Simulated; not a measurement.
Records of electronic-structure calculations.

**VSe2 monolayer (2H): phonons and vibrational spectra**

The cell holds 3 atoms: 1 V and 2 Se. Its edges and angles: a = 3.230 Å, b = 3.230 Å, c = 30.460 Å, α = 90.0°, β = 90.0°, γ = 120.0°. Vacuum lies along c.

```
V Se
1.0
     3.23050    0.00000    0.00000
    -1.61525    2.79769    0.00000
     0.00000    0.00000   30.46000
V Se
1 2
Direct
  0.33333 0.66667 0.32830
  0.66667 0.33333 0.38017
  0.66667 0.33333 0.27642
```

| Property | Result |
| --- | --- |
| method | DFT LDA, scalar-relativistic, plane waves, PAW |
| program | unnamed code |
| settings of one run | cutoff 420 eV, 18×18×1 k-mesh, 2×2×1 q-mesh, Gaussian occupations, smearing width 0.15 eV, collinear spin, starting moments 0.52 0 0 μB |
| cost | 5 runs, 11 min in all on 8 threads of AMD EPYC 9R45, shared host (the runs of this entry) |
| notes | The run is spin-polarised, with a total moment of 0.58 μB a cell (absolute 0.64). Values taken over the cell’s volume include its vacuum. The program’s warnings: eigensolver not converged and symmetry narrowed by fft grid. The ferromagnetic order comes from parallel starting moments and need not be the ground state. With no gap, or one that is small against the smearing, the frequencies hang on the k mesh and the smearing, most of all near Kohn anomalies. In a sheet or slab the interpolated bending branch near Γ is rough, since the rotational sum rule isn’t imposed. A semilocal functional can close a gap that the real compound would have, so the metallic treatment may be an artefact of the level. A phonon run warned that its eigensolver left some bands unconverged in a pass. The starting cell was built on a prototype and not taken from a measurement. The q mesh stands for a supercell only 6.5 Å across, so branches between the solved wavevectors are rough. These are harmonic frequencies at zero temperature: anharmonic shifts, linewidths and thermal expansion are left out. |
| space group after relaxation (within 0.01 Å) | P-6m2 |
| area per atom | 3.01 Å² |
| electronic character | no gap on this mesh |
| highest optical mode at the zone centre (no LO-TO term) | 351 cm⁻¹ |
| lowest optical zone-centre mode | 126 cm⁻¹ |
| lowest mode on the q mesh (acoustic modes at Γ apart) | 115 cm⁻¹ |
| highest frequency on the path or at a solved wavevector | 351 cm⁻¹ |
| imaginary modes on the 2×2×1 q mesh | none |
| net magnetic moment of the cell as run | 0.578 μB |

The structure is a minimum as far as tested: no mode is imaginary at the 2 irreducible wavevectors of the 2×2×1 mesh, and the softest away from the acoustic zeros lies at 115 cm⁻¹. The optical modes at Γ span 126 to 351 cm⁻¹.

[Logs are printed without paths, hosts, clocks, repeated set-up lines and the standing remarks that a program may print on its own settings, such as how far it seeks lower states.]

[Hosts, paths, dates, database ids (printed as entryN), source tags and the programs' standing remarks are cut or masked in the printed files.]
